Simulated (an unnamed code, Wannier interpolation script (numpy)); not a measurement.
# honeycomb InBi sheet capped with H on both sides: topological class of the filled bands

Aim: the topological invariants of the filled bands of honeycomb InBi sheet capped with H on both sides with spin–orbit coupling.

Calculated with the unnamed code; PBE, plane waves, spinors with spin–orbit coupling.

Most raw output is cut from this account.

**1. The structure**

The cell holds 4 atoms: 1 In, 1 Bi and 2 H. Its edges and angles: a = 5.160 Å, b = 5.160 Å, c = 17.120 Å, α = 90.0°, β = 90.0°, γ = 120.0°. own sheet built from covalent radii, 13 A of vacuum; start for a relaxation. Vacuum lies along c.

 

**2. Coarse relaxation**

The built sheet is only a guess, so atoms and in-plane cell are relaxed first, cheaply: no spin–orbit coupling and a coarse mesh. The height of the cell is held.

The input, input.yaml:

```yaml
crystal:
  lattice:
    - [5.159978, 0.0, 0.0]
    - [-2.579989, 4.468672, 0.0]
    - [0.0, 0.0, 17.12]
  atoms:
    - { symbol: In, position: [0.33333333, 0.66666667, 0.51839953] }
    - { symbol: Bi, position: [0.66666667, 0.33333333, 0.4833528] }
    - { symbol: H, position: [0.33333333, 0.66666667, 0.61945093] }
    - { symbol: H, position: [0.66666667, 0.33333333, 0.37879673] }
kpoints:
  mp_grid: { grid: [4, 4, 1] }
scf:
  occupations: { method: fermi_dirac, width: 0.05 }
  max_iter: 100
  lower_state_search: "off"
hamiltonian:
  xc: pbe
  pseudopotentials: { kind: paw, paw: { folder: soft_1 } }
relax:
  adjacent_minimum: "off"
  f_tol: 0.05
  max_steps: 40
  cell: { fix: [c, alpha, beta] }
```

Started as:

```bash
dft run input.yaml --threads 4 --pin off --max-ram 10240MiB --backend cpu --events-out ev --progress --plain --runs-dir out
```

Elapsed: 5.3 s, on 4 threads of Arm Neoverse V2, shared host; peak memory 0.55 GiB.

Step by step:

| step | energy less that of the first step (eV) | largest force component (eV/Å) | pressure (GPa) | volume (Å³) |
| --- | --- | --- | --- | --- |
| 1 | 0.0000 | 0.3823 | -0.20 | 394.76 |
| 2 | -0.0211 | 0.5256 | -0.49 | 382.98 |
| 3 | -0.0755 | 0.0615 | -0.30 | 379.09 |
| 4 | -0.0973 | 0.0816 | -0.12 | 368.13 |
| 5 | -0.1048 | 0.0726 | 0.01 | 358.62 |
| 6 | -0.1052 | 0.0037 | 0.00 | 358.09 |
| 7* | -0.1034 | 0.0040 | 0.00 | 358.09 |

Relaxation steps marked * repeat the geometry before them on a plane-wave basis chosen anew for their cell, so energy and pressure can jump there.

The run keeps the 6 symmetry operations that it works with, so distortions that break them were not tested.

| cell as run | before | after | change |
| --- | --- | --- | --- |
| a (Å) | 5.160 | 4.914 | -4.8 % |
| b (Å) | 5.160 | 4.914 | -4.8 % |

The atoms that moved most (Å, along periodic axes as changes of fractional coordinates times the final cell, across vacuum about the mean position):

| atom | dx | dy | dz | length |
| --- | --- | --- | --- | --- |
| H3 | 0.000 | 0.000 | 0.134 | 0.134 |
| H4 | 0.000 | 0.000 | -0.126 | 0.126 |
| Bi2 | 0.000 | 0.000 | -0.122 | 0.122 |
| In1 | 0.000 | 0.000 | 0.113 | 0.113 |

**3. Relaxation**

A finer mesh and a tighter force limit carry the relaxation on; a new start also renews the basis for the changed cell.

input.yaml, the sections that differ from step 2:

```yaml
crystal:
  lattice:
    - [4.9144852197, 0.0, 0.0]
    - [-2.4572426098, 4.2560690468, 0.0]
    - [0.0, 0.0, 17.12]
  atoms:
    - { symbol: In, position: [0.3333333333, 0.6666666667, 0.5250258759] }
    - { symbol: Bi, position: [0.6666666667, 0.3333333333, 0.4762196392] }
    - { symbol: H, position: [0.3333333333, 0.6666666667, 0.6272986596] }
    - { symbol: H, position: [0.6666666667, 0.3333333333, 0.3714558153] }
kpoints:
  mp_grid: { grid: [6, 6, 1] }
relax:
  adjacent_minimum: "off"
  f_tol: 0.01
  max_steps: 60
  cell: { fix: [c, alpha, beta] }
# scf, hamiltonian: as in step 2
```

Run time: 4.8 s. Hardware: 4 threads; peak memory 0.56 GiB.

Step by step:

| step | energy less that of the first step (eV) | largest force component (eV/Å) | pressure (GPa) | volume (Å³) |
| --- | --- | --- | --- | --- |
| 1 | 0.0000 | 0.0171 | -0.04 | 358.09 |
| 2 | 0.0021 | 0.1225 | -0.09 | 355.79 |
| 3 | -0.0008 | 0.0083 | -0.03 | 356.31 |
| 4* | -0.0007 | 0.0083 | -0.03 | 356.31 |

Relaxation steps marked * repeat the geometry before them on a plane-wave basis chosen anew for their cell, so energy and pressure can jump there. Relaxation step 2 was tried and not accepted.

The run keeps the 6 symmetry operations that it works with, so distortions that break them were not tested.

| cell as run | before | after | change |
| --- | --- | --- | --- |
| a (Å) | 4.914 | 4.902 | -0.2 % |
| b (Å) | 4.914 | 4.902 | -0.2 % |

The relaxed structure:

```xyz
4
Lattice="4.9022 0.0000 0.0000 -2.4511 4.2455 0.0000 0.0000 0.0000 17.1200" Properties=species:S:1:pos:R:3
In    0.0000    2.8303    8.9962
Bi    2.4511    1.4152    8.1446
H     0.0000    2.8303   10.7478
H     2.4511    1.4152    6.3514
```

The relaxations use PAW potentials, the runs below norm-conserving ones.

**4. Self-consistent run, the unnamed code**

Spin–orbit coupling can change the order of the bands, so the run uses two-component states.

The input, input.yaml:

```yaml
crystal:
  lattice:
    - [4.9022358092, 0.0, 0.0]
    - [-2.4511179046, 4.2454607461, 0.0]
    - [0.0, 0.0, 17.12]
  atoms:
    - { symbol: In, position: [0.3333333333, 0.6666666667, 0.5254794353] }
    - { symbol: Bi, position: [0.6666666667, 0.3333333333, 0.4757383111] }
    - { symbol: H, position: [0.3333333333, 0.6666666667, 0.6277916639] }
    - { symbol: H, position: [0.6666666667, 0.3333333333, 0.3709905797] }
kpoints:
  mp_grid: { grid: [5, 5, 1] }
  band_path:
    path:
      - [0.0, 0.0, 0.0]
      - [0.5, 0.0, 0.0]
      - [0.3333333333, 0.3333333333, 0.0]
      - [0.0, 0.0, 0.0]
    npoints: 15
scf:
  occupations: { method: fermi_dirac, width: 0.05 }
  n_extra_bands: 12
  max_iter: 120
  lower_state_search: "off"
hamiltonian:
  xc: pbe
  pseudopotentials: { kind: nc_fr }
magnetization:
  noncollinear: true
  spin_orbit: true
basis:
  ecutwfc: 780.0
output:
  write_bands: true
  eigenvalues: true
checkpoint:
  write: ck
```

Elapsed: 55 s, on 4 threads; peak memory 2.8 GiB; 3.6 min of CPU time.

This step gave:

```
Fermi energy                      : -2.108 eV
gap, the smaller of mesh and path : 0.284 eV
```

The run, held to time reversal, converged; its Fermi energy lies at -2.11 eV on this program's zero.

The cutoff lies under the one recommended for these potentials, to save time; total energies need not be converged at it.

**5. Topological invariants**

The run restarts from the converged density, follows the filled states over planes of the zone, and reads parities where the symmetry of the state allows it.

input.yaml, as its differences from that of step 4:

```diff
@@ -12,9 +12,2 @@
   mp_grid: { grid: [5, 5, 1] }
-  band_path:
-    path:
-      - [0.0, 0.0, 0.0]
-      - [0.5, 0.0, 0.0]
-      - [0.3333333333, 0.3333333333, 0.0]
-      - [0.0, 0.0, 0.0]
-    npoints: 15
 scf:
@@ -32,6 +25,5 @@
   ecutwfc: 780.0
+checkpoint:
+  read: ck
 output:
-  write_bands: true
-  eigenvalues: true
-checkpoint:
-  write: ck
+  topological_invariants: true
```

Run time: 32 s. Hardware: 4 threads; peak memory 2.4 GiB; 2 min of CPU time.

Planes of the zone:

| normal | place | result |
| --- | --- | --- |
| b3 | centre | ν = 1 |

The Z₂ index is 1: the filled bands are those of a quantum spin Hall system, with protected edge states across the direct gap.

**6. What came out**

| Quantity | Value |
| --- | --- |
| direct gap between filled and empty bands | open |
| Z₂ index of the sheet | 1 |

In words: The Z₂ index is 1: the filled bands are those of a quantum spin Hall system, with protected edge states across the direct gap. Semilocal functionals can invert narrow gaps falsely.

[Logs and program files are shortened in this print: banners, set-up blocks, solver, clock and traceback lines can be left out without a mark of their own.]

[Logs are printed without paths, hosts, clocks, repeated set-up lines and the standing remarks that a program may print on its own settings, such as how far it seeks lower states.]

[Hosts, paths, dates, database ids (printed as entryN), source tags and the programs' standing remarks are cut or masked in the printed files.]

[Where a cell is said to come from a database of computed structures, the database is the Materials Project.]

[Lattice constants of own cells that a recipe calls measured were typed without a cited source.]
